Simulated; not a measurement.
# Calculated records

### WS2 monolayer (2H): phonons and vibrational spectra

The cell holds 3 atoms: 1 W and 2 S. Its edges and angles: a = 3.125 Å, b = 3.125 Å, c = 30.000 Å, α = 90.0°, β = 90.0°, γ = 120.0°. Vacuum lies along c.

```
W S
1.0
     3.12533    0.00000    0.00000
    -1.56267    2.70662    0.00000
     0.00000    0.00000   30.00000
W S
1 2
Cartesian
  0.0000 1.8044 10.0000
  1.5627 0.9022 11.5605
  1.5627 0.9022 8.4395
```

```
method                                                  : DFT LDA, scalar-relativistic, plane waves, PAW
program                                                 : unnamed code
settings of one run                                     : cutoff 420 eV, 12×12×1 k-mesh, 6×6×1 q-mesh, fixed occupations
cost                                                    : 4 runs, 10 min in all on 8 threads of AMD EPYC 7R43, shared host (the runs of this entry)
notes                                                   : Values taken over the cell’s volume include its vacuum. The program’s warnings: phonon interpolation lacks quadrupole term. In a sheet or slab the interpolated bending branch near Γ is rough, since the rotational sum rule isn’t imposed. The program warns that the interpolation holds no quadrupole term, so branches close to Γ can be off in this crystal. Spin-orbit coupling is left out, which can matter for the heavy elements here. The starting cell was built on a prototype and not taken from a measurement. These are harmonic frequencies at zero temperature: [rest of the remark cut]
space group after relaxation (within 0.01 Å)            : P-6m2
area per atom                                           : 2.82 Å²
gap on the k-mesh                                       : 1.99 eV
highest optical mode at the zone centre (no LO-TO term) : 443 cm⁻¹
lowest optical zone-centre mode                         : 299 cm⁻¹
largest Born charge (third of the trace)                : -0.493 e
lowest mode on the q mesh (acoustic modes at Γ apart)   : 39.6 cm⁻¹
highest frequency on the path or at a solved wavevector : 443 cm⁻¹
zero-point energy per atom                              : 52.9 meV
heat capacity at 300 K                                  : 21.0 J/(mol atoms K)
vibrational entropy at 300 K                            : 22.7 J/(mol atoms K)
imaginary modes on the 6×6×1 q mesh                     : none
```

The structure is a minimum as far as tested: no mode is imaginary at the 7 irreducible wavevectors of the 6×6×1 mesh, and the softest away from the acoustic zeros lies at 40 cm⁻¹. Without the field, the optical modes at Γ span 299 to 443 cm⁻¹.

[Logs are printed without paths, hosts, clocks, repeated set-up lines and the standing remarks that a program may print on its own settings, such as how far it seeks lower states.]

[Hosts, paths, dates, database ids (printed as entryN), source tags and the programs' standing remarks are cut or masked in the printed files.]
